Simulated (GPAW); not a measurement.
# STM contrast on 2H-CrOS monolayer

What would a tunnelling microscope show on 2H-CrOS monolayer?

Program: GPAW 26.7.0. Level of theory: GPAW, PAW setups; layer in a repeated cell with vacuum, relaxation of atoms and in-plane cell, in the first sound run; inputs show where later runs differ. Results are calculated unless marked as measured.

## (1) The structure

The cell holds 3 atoms: 1 S, 1 Cr and 1 O. Its edges and angles: a = 2.842 Å, b = 2.842 Å, c = 20.660 Å, α = 90.0°, β = 90.0°, γ = 120.0°. Vacuum lies along c.

## (2) Relaxation

The atoms are relaxed first, since the surface dipole, and with it the work function, follows the positions of the outer layers.

Input file run.py:

```python
import json
import numpy as np
from ase import Atoms
from ase.filters import FrechetCellFilter
from ase.optimize import BFGS
from gpaw import GPAW, PW

slab = Atoms(
    ['S', 'Cr', 'O'],
    positions=[
        [-0.00000, 1.64070, 9.00000],
        [0.00000, 0.00000, 10.64169],
        [-0.00000, 1.64070, 11.65995]],
    cell=[[2.84178, 0.0, 0.0], [-1.42089, 2.46106, 0.0], [0.0, 0.0, 20.6599]],
    pbc=[True, True, True])

slab.calc = GPAW(mode=PW(600), xc='PBE', kpts={'size': (12, 12, 1), 'gamma': True},
                 occupations={'name': 'fermi-dirac', 'width': 0.05}, nbands='160%',
                 convergence={'density': 1e-05}, maxiter=200,
                 symmetry={'tolerance': 1e-3}, txt='slab.txt')
result = {}
# The in-plane cell is free; stress needs a cell that repeats along all three vectors
path = []
opt = BFGS(FrechetCellFilter(slab, mask=[1, 1, 0, 0, 0, 1]), maxstep=0.2)
opt.attach(lambda: path.append((slab.get_potential_energy(), slab.positions.tolist(), slab.get_forces().tolist())))
result['relaxed'] = bool(opt.run(fmax=0.02, steps=45))
result['path'] = path
result['cell'] = slab.cell.tolist()
print('in-plane lattice', slab.cell.cellpar().round(4)[[0, 1, 5]])
energy = slab.get_potential_energy()
fermi = slab.calc.get_fermi_level()
v = slab.calc.get_electrostatic_potential().mean((0, 1)) - fermi
n = slab.calc.get_pseudo_density().mean((0, 1))
L = slab.cell[2, 2]
z = np.arange(len(v)) * L / len(v)
low, high = slab.positions[:, 2].min(), slab.positions[:, 2].max()
below, above = np.interp([low - 6.8, high + 6.8], z, v)
slopes = [np.interp(x, z, np.gradient(v, z)) for x in (low - 6.8, high + 6.8)]
eps = np.array([[slab.calc.get_eigenvalues(k, s) for k in range(len(slab.calc.get_ibz_k_points()))]
                for s in range(slab.calc.get_number_of_spins())]) - fermi
top, bottom = eps[eps < 0].max(), eps[eps > 0].min()
dipole = slab.get_dipole_moment()[2]
print(f'energy {energy:.4f} eV, Fermi level {fermi:.4f} eV, dipole {dipole:.5f} e A')
print(f'potential 6.8 A off the faces, from the Fermi level: lower {below:.4f} eV, upper {above:.4f} eV')
print(f'slope of the potential there: lower {slopes[0]:.5f}, upper {slopes[1]:.5f} eV/A')
print(f'nearest levels on the mesh: {top:.4f} and {bottom:.4f} eV')
print('magnetic moment', round(slab.get_magnetic_moment(), 3))
result.update(energy=energy, fermi=fermi, dipole=dipole, below=below, above=above, slopes=slopes, edges=[top, bottom],
              z=z.tolist(), v=v.tolist(), n=n.tolist(), positions=slab.positions.tolist(),
              forces=slab.get_forces(apply_constraint=False).tolist(), moments=slab.get_magnetic_moments().tolist())
json.dump(result, open('result.json', 'w'))
```

Launch:

```sh
> OMP_NUM_THREADS=1 OPENBLAS_NUM_THREADS=1 python run.py
```

The program printed:

```text
Step          Energy          fmax
BFGS:    0      -21.653690        1.677249
BFGS:    1      -21.700735        0.886621
BFGS:    2      -21.714658        0.292163
BFGS:    3      -21.716078        0.126415
BFGS:    4      -21.716086        0.088760
BFGS:    5      -21.714414        0.064469
BFGS:    6      -21.713693        0.056452
BFGS:    7      -21.712927        0.031487
BFGS:    8      -21.712816        0.011386
in-plane lattice [  2.8215   2.8215 119.9999]
energy -21.7123 eV, Fermi level -2.2285 eV, dipole -0.12276 e A
potential 6.8 A off the faces, from the Fermi level: lower 5.4245 eV, upper 6.1121 eV
slope of the potential there: lower -0.15609, upper -0.15585 eV/A
nearest levels on the mesh: -0.1300 and 0.1582 eV
magnetic moment 0.0
```

Elapsed: 82 s, on 1 thread of AMD EPYC 9R45 (Zen 5), shared host; peak memory 0.35 GiB.

This run has no spin polarisation, although Cr can carry a moment.

This step gave:

| Property | Result |
| --- | --- |
| dipole along the normal | -0.1228 e·Å |
| levels nearest the Fermi level on the mesh | -0.1300, 0.1582 eV from the Fermi level |

The electrostatic potential energy of an electron (without an applied field's), less the Fermi level, planar mean by z:

| z (Å) | electrostatic potential energy of an electron (without an applied field's), less the Fermi level, planar mean (eV) |
| --- | --- |
| 0.0 | 5.77 |
| 0.5 | 5.69 |
| 1.0 | 5.62 |
| 1.5 | 5.54 |
| 2.0 | 5.46 |
| 2.5 | 5.38 |
| 3.0 | 5.30 |
| 3.5 | 5.23 |
| 4.0 | 5.15 |
| 4.5 | 5.07 |
| 5.0 | 4.99 |
| 5.5 | 4.91 |
| 6.0 | 4.83 |
| 6.5 | 4.74 |
| 7.0 | 4.58 |
| 7.5 | 4.10 |
| 8.0 | 2.04 |
| 8.5 | -7.11 |
| 9.0 | -25.7 |
| 9.5 | -10.9 |
| 10.0 | -8.08 |
| 10.5 | -19.1 |
| 11.0 | -12.1 |
| 11.5 | -10.7 |
| 12.0 | -2.17 |
| 12.5 | 5.69 |
| 13.0 | 6.76 |
| 13.5 | 6.85 |
| 14.0 | 6.80 |
| 14.5 | 6.73 |
| 15.0 | 6.65 |
| 15.5 | 6.58 |
| 16.0 | 6.50 |
| 16.5 | 6.42 |
| 17.0 | 6.34 |
| 17.5 | 6.26 |
| 18.0 | 6.19 |
| 18.5 | 6.11 |
| 19.0 | 6.03 |
| 19.5 | 5.95 |
| 20.0 | 5.88 |
| 20.5 | 5.80 |

The pseudo valence density, planar mean oscillates, so the rows of the table below give means over windows of 0.5 Å about each position, cut where the curve ends. Its maxima inside the range that stand out by 2 % of the span (Å: e/Å³): 8.78: 0.509, 9.47: 0.599, 10.67: 0.681, 11.71: 1.05. Its minima: 8.95: 0.469, 9.99: 0.476, 11.02: 0.594.

Table of pseudo valence density, planar mean by z; means over each step:

z (Å), pseudo valence density, planar mean (e/Å³) and a bar:
```
      5.5       0.00 
      6.0       0.00 
      6.5       0.00 
      7.0       0.01 
      7.5       0.03 #
      8.0       0.15 #####
      8.5       0.42 #############
      9.0       0.51 ################
      9.5       0.57 ##################
     10.0       0.50 ################
     10.5       0.63 ####################
     11.0       0.64 #####################
     11.5       0.93 ##############################
     12.0       0.68 ######################
     12.5       0.14 #####
     13.0       0.02 #
     13.5       0.00 
     14.0       0.00 
     14.5       0.00
```

The relaxation lowered the energy of the cell by 0.0627 eV (energies extrapolated to zero smearing; the optimiser's log prints free energies). The largest force left on a free atom is 0.011 eV/Å.

## (3) Plane waves, PBE

The work function is the vacuum plateau of the electrostatic potential less the Fermi level; a dipole layer lets the two faces have plateaus of their own.

This step: GPAW, PAW setups; slab in vacuum (GPAW 26.7.0).

Input file run.py:

```python
import json
import numpy as np
from ase import Atoms
from ase.dft.stm import STM
from gpaw import GPAW, PW

slab = Atoms(
    ['S', 'Cr', 'O'],
    positions=[
        [0.00000, 1.62901, 9.00000],
        [-0.00000, 0.00000, 10.56753],
        [0.00000, 1.62901, 11.65152]],
    cell=[[2.82154, 0.0, 0.0], [-1.41077, 2.44353, 0.0], [0.0, 0.0, 20.6515]],
    pbc=[True, True, False])

slab.calc = GPAW(mode=PW(500), xc='PBE', kpts={'size': (12, 12, 1), 'gamma': True},
                 occupations={'name': 'fermi-dirac', 'width': 0.05}, nbands='160%',
                 convergence={'density': 1e-05}, maxiter=200,
                 poissonsolver={'dipolelayer': 'xy'},
                 symmetry={'tolerance': 1e-3}, txt='slab.txt')
result = {}
energy = slab.get_potential_energy()
fermi = slab.calc.get_fermi_level()
v = slab.calc.get_electrostatic_potential().mean((0, 1)) - fermi
n = slab.calc.get_pseudo_density().mean((0, 1))
L = slab.cell[2, 2]
z = np.arange(len(v)) * L / len(v)
low, high = slab.positions[:, 2].min(), slab.positions[:, 2].max()
below, above = np.interp([low - 6.8, high + 6.8], z, v)
slopes = [np.interp(x, z, np.gradient(v, z)) for x in (low - 6.8, high + 6.8)]
eps = np.array([[slab.calc.get_eigenvalues(k, s) for k in range(len(slab.calc.get_ibz_k_points()))]
                for s in range(slab.calc.get_number_of_spins())]) - fermi
top, bottom = eps[eps < 0].max(), eps[eps > 0].min()
dipole = slab.get_dipole_moment()[2]
print(f'energy {energy:.4f} eV, Fermi level {fermi:.4f} eV, dipole {dipole:.5f} e A')
print(f'potential 6.8 A off the faces, from the Fermi level: lower {below:.4f} eV, upper {above:.4f} eV')
print(f'slope of the potential there: lower {slopes[0]:.5f}, upper {slopes[1]:.5f} eV/A')
print(f'nearest levels on the mesh: {top:.4f} and {bottom:.4f} eV')
print('magnetic moment', round(slab.get_magnetic_moment(), 3))
result.update(energy=energy, fermi=fermi, dipole=dipole, below=below, above=above, slopes=slopes, edges=[top, bottom],
              z=z.tolist(), v=v.tolist(), n=n.tolist(), positions=slab.positions.tolist(),
              forces=slab.get_forces(apply_constraint=False).tolist(), moments=slab.get_magnetic_moments().tolist())

# Images need the states of the whole zone, up to time reversal
slab.calc = slab.calc.fixed_density(symmetry={'point_group': False}, txt='states.txt', nbands='250%',
                                    convergence={'bands': 'CBM+1.3'})
stm = STM(slab)
result['stm'] = []
for bias in [-1.0, 1.0]:
    height = high + 4.0
    current = stm.get_averaged_current(bias, height)
    x, y, h = stm.scan(bias, current)
    i, f = divmod(height / L * stm.ldos.shape[2], 1)
    I = abs((1 - f) * stm.ldos[:, :, int(i)] + f * stm.ldos[:, :, int(i) + 1])
    print(f'bias {bias} V: mean current at 4.0 A {current:.4e}, corrugation {np.ptp(h):.4f} A')
    result['stm'].append(dict(bias=bias, current=current, h=(h - high).tolist(), I=I.tolist()))
json.dump(result, open('result.json', 'w'))
```

The program printed:

```text
energy -21.3594 eV, Fermi level -2.2493 eV, dipole -0.09706 e A
potential 6.8 A off the faces, from the Fermi level: lower 4.5286 eV, upper 7.0730 eV
slope of the potential there: lower -0.00116, upper 0.00071 eV/A
nearest levels on the mesh: -0.1246 and 0.1525 eV
magnetic moment 0.0
bias -1.0 V: mean current at 4.0 A 3.8173e-07, corrugation 0.3331 A
bias 1.0 V: mean current at 4.0 A 1.0966e-07, corrugation 0.3455 A
```

Wall time 36 s (1 thread); peak memory 0.38 GiB.

Numbers from this step:

| Quantity | Value |
| --- | --- |
| dipole along the normal | -0.09706 e·Å |
| levels nearest the Fermi level on the mesh | -0.1246, 0.1525 eV from the Fermi level |
| upper work function | 7.073 eV |
| lower work function | 4.529 eV |
| corrugation -1 | 0.3331 Å |
| corrugation 1 | 0.3455 Å |

The electrostatic potential energy of an electron (without an applied field's), less the Fermi level, planar mean by z:

| z (Å) | electrostatic potential energy of an electron (without an applied field's), less the Fermi level, planar mean (eV) |
| --- | --- |
| 0.0 | 5.80 |
| 0.5 | 4.53 |
| 1.0 | 4.53 |
| 1.5 | 4.53 |
| 2.0 | 4.53 |
| 2.5 | 4.53 |
| 3.0 | 4.53 |
| 3.5 | 4.53 |
| 4.0 | 4.53 |
| 4.5 | 4.53 |
| 5.0 | 4.53 |
| 5.5 | 4.53 |
| 6.0 | 4.52 |
| 6.5 | 4.50 |
| 7.0 | 4.41 |
| 7.5 | 3.96 |
| 8.0 | 1.74 |
| 8.5 | -8.06 |
| 9.0 | -26.0 |
| 9.5 | -10.1 |
| 10.0 | -8.61 |
| 10.5 | -19.3 |
| 11.0 | -11.5 |
| 11.5 | -11.2 |
| 12.0 | -1.30 |
| 12.5 | 5.87 |
| 13.0 | 6.89 |
| 13.5 | 7.04 |
| 14.0 | 7.07 |
| 14.5 | 7.07 |
| 15.0 | 7.07 |
| 15.5 | 7.07 |
| 16.0 | 7.07 |
| 16.5 | 7.07 |
| 17.0 | 7.07 |
| 17.5 | 7.07 |
| 18.0 | 7.07 |
| 18.5 | 7.07 |
| 19.0 | 7.07 |
| 19.5 | 7.07 |
| 20.0 | 7.07 |
| 20.5 | 6.36 |

Table of pseudo valence density, planar mean by z:

z (Å), pseudo valence density, planar mean (e/Å³) and a bar:
```
     0.00       0.00 
     0.57       0.00 
     1.15       0.00 
     1.72       0.00 
     2.29       0.00 
     2.68       0.00 
     3.25       0.00 
     3.82       0.00 
     4.40       0.00 
     4.97       0.00 
     5.55       0.00 
     6.12       0.00 
     6.69       0.00 
     7.27       0.01 
     7.65       0.05 #
     8.22       0.27 ########
     8.80       0.50 ##############
     9.37       0.61 #################
     9.94       0.48 ##############
    10.52       0.68 ###################
    11.09       0.63 ##################
    11.66       1.05 ##############################
    12.24       0.28 ########
    12.81       0.03 #
    13.19       0.01 
    13.77       0.00 
    14.34       0.00 
    14.91       0.00 
    15.49       0.00 
    16.06       0.00 
    16.64       0.00 
    17.21       0.00 
    17.78       0.00 
    18.17       0.00 
    18.74       0.00 
    19.31       0.00 
    19.89       0.00 
    20.46       0.00
```

Tip height over the top atom over a1 and a2. Sample bias -1 V, constant current at the mean current 4.0 Å over the top atom.

Ten even steps from '0' (3.90 Å) to '9' (4.23 Å):
```
432100090001234
421000000001245
410911111901455
400123321004666
200133310026666
000133100046664
190121091135531
100110011235321
000900012355321
200002433555334
411146655555566
422466653335666
434566632236665
445566411146655
544442011024444
```
Columns: a1 from 0 to 0.933; rows upwards: a2 from 0 to 0.933.

Local density of states summed over the bias window over a1 and a2. Sample bias -1 V, constant height 4.0 Å over the top atom.

Ten even steps from '0' (2.55 × 1e-7 arbitrary) to '9' (5.38 × 1e-7 arbitrary):
```
752122111221257
620011111100268
510121112101588
521234432125898
421146411248998
211144111258985
111131111158851
111221110258520
221112212477421
420024555787555
510157888778887
522589985458998
656899852258998
778888510158888
776554211245567
```
Columns: a1 from 0 to 0.933; rows upwards: a2 from 0 to 0.933.

Tip height over the top atom over a1 and a2. Sample bias 1 V, constant current at the mean current 4.0 Å over the top atom.

Ten even steps from '_' (3.88 Å) to '@' (4.23 Å):
```
::----__..--::..::--..__----::
==--____::::@@@@::::____--====
==____..::------::..____==++++
::..::::--------::::..::++**++
::--::----------::--::==++++==
::::@@--------@@::::==++++++==
....@@------@@....::==++++==::
..::::::::::::..::--======--::
::--::..::--::::----====----::
::..____..::==================
::______::==++++========++++==
==----==++++++++==--==++++++++
==--==++**++++==----==++++**++
::::==++++====::::::====++++==
..::====::::::....::::::====::
```
Columns: a1 from 0 to 0.933; rows upwards: a2 from 0 to 0.933.

Local density of states summed over the bias window over a1 and a2. Sample bias 1 V, constant height 4.0 Å over the top atom.

Ten even steps from '_' (0.84 × 1e-7 arbitrary) to '@' (1.42 × 1e-7 arbitrary):
```
--====::..--..__..--..::====--
++==..__..--....--..__..==++**
**::____::======::____::**@@@@
--....::++++++++::....--##@@##
------==++==++==------++####++
--....==++++==....--==******==
..__..==++==..__..--++####++--
....--::::--....::==**##**==::
----..__..------==++****++==--
--..____..--==++**********++==
--::..::--++**####****####**++
**====**####**##**++**##**####
++==++@@@@##**++====++**##@@@@
----**@@##++==--::--==++##@@**
..--++**------....------**++--
```
Columns: a1 from 0 to 0.933; rows upwards: a2 from 0 to 0.933.

The potential is flat to 0.001 eV/Å where it is read, so the vacuum is wide enough.

## (4) A changed run

One more run, with changed settings.

run.py, as its differences from that of step 3:

```diff
@@ -3,3 +3,2 @@
 from ase import Atoms
-from ase.dft.stm import STM
 from gpaw import GPAW, PW
@@ -16,4 +15,4 @@
 slab.calc = GPAW(mode=PW(500), xc='PBE', kpts={'size': (12, 12, 1), 'gamma': True},
-                 occupations={'name': 'fermi-dirac', 'width': 0.05}, nbands='160%',
-                 convergence={'density': 1e-05}, maxiter=200,
+                 occupations={'name': 'fermi-dirac', 'width': 0.05}, nbands='80%',
+                 convergence={'density': 1e-05}, maxiter=50,
                  poissonsolver={'dipolelayer': 'xy'},
@@ -42,16 +41,2 @@
               forces=slab.get_forces(apply_constraint=False).tolist(), moments=slab.get_magnetic_moments().tolist())
-
-# Images need the states of the whole zone, up to time reversal
-slab.calc = slab.calc.fixed_density(symmetry={'point_group': False}, txt='states.txt', nbands='250%',
-                                    convergence={'bands': 'CBM+1.3'})
-stm = STM(slab)
-result['stm'] = []
-for bias in [-1.0, 1.0]:
-    height = high + 4.0
-    current = stm.get_averaged_current(bias, height)
-    x, y, h = stm.scan(bias, current)
-    i, f = divmod(height / L * stm.ldos.shape[2], 1)
-    I = abs((1 - f) * stm.ldos[:, :, int(i)] + f * stm.ldos[:, :, int(i) + 1])
-    print(f'bias {bias} V: mean current at 4.0 A {current:.4e}, corrugation {np.ptp(h):.4f} A')
-    result['stm'].append(dict(bias=bias, current=current, h=(h - high).tolist(), I=I.tolist()))
 json.dump(result, open('result.json', 'w'))
```

The program printed:

```text
ValueError: Too few bands!  Electrons: 18.0, bands: 80%
```

The job ended after 0.46 s (1 thread; peak memory 0.11 GiB).

The input was rejected at the start.

The program's message: “ValueError: Too few bands! Electrons: 18.0, bands: 80%”

The change that led to it: nbands = "80 % of the filled bands".

## (5) What came out

```yaml
work_function_upper_and_lower_face: 7.073 and 4.529 eV
dipole_along_the_normal: -0.0971 e Å
corrugation_at_minus_1_v: 0.333 Å as printed, 0.14 Å or less without short-wave noise
corrugation_at_1_v: 0.346 Å as printed, 0.063 Å or less without short-wave noise
```

At -1 V and 1 V GPAW's map carries short-wave noise, which can't be real at this height: without waves under 1.5 Å it spans 0.14 Å against 0.33 Å printed and 0.063 Å against 0.35 Å printed. The reading below uses the filtered value, which may still be too high. The corrugation at constant current is largest at -1 V, where the tip height varies by 0.14 Å over the cell. Negative sample bias images filled states, positive bias empty ones. The two faces differ by 2.5 eV, the step that the slab's dipole makes (e p/(ε0 A) gives 2.5 eV), so the dipole layer is needed. The images are of Tersoff-Hamann type: an s-wave tip, no tip-sample forces, heights closer than in a microscope. The relaxation of atoms and cell ran in a fully periodic cell without the dipole layer, so the atoms of this polar layer felt a small spurious field. The runs had no spin polarisation, so a magnetic state, which thin layers of d-metal atoms can have, wasn't tested. The layer's cell and atoms come from the relaxation; spin-orbit coupling and temperature are left out.

[Logs are printed without paths, hosts, clocks, repeated set-up lines and the standing remarks that a program may print on its own settings, such as how far it seeks lower states.]

[Hosts, paths, dates, database ids (printed as entryN), source tags and the programs' standing remarks are cut or masked in the printed files.]
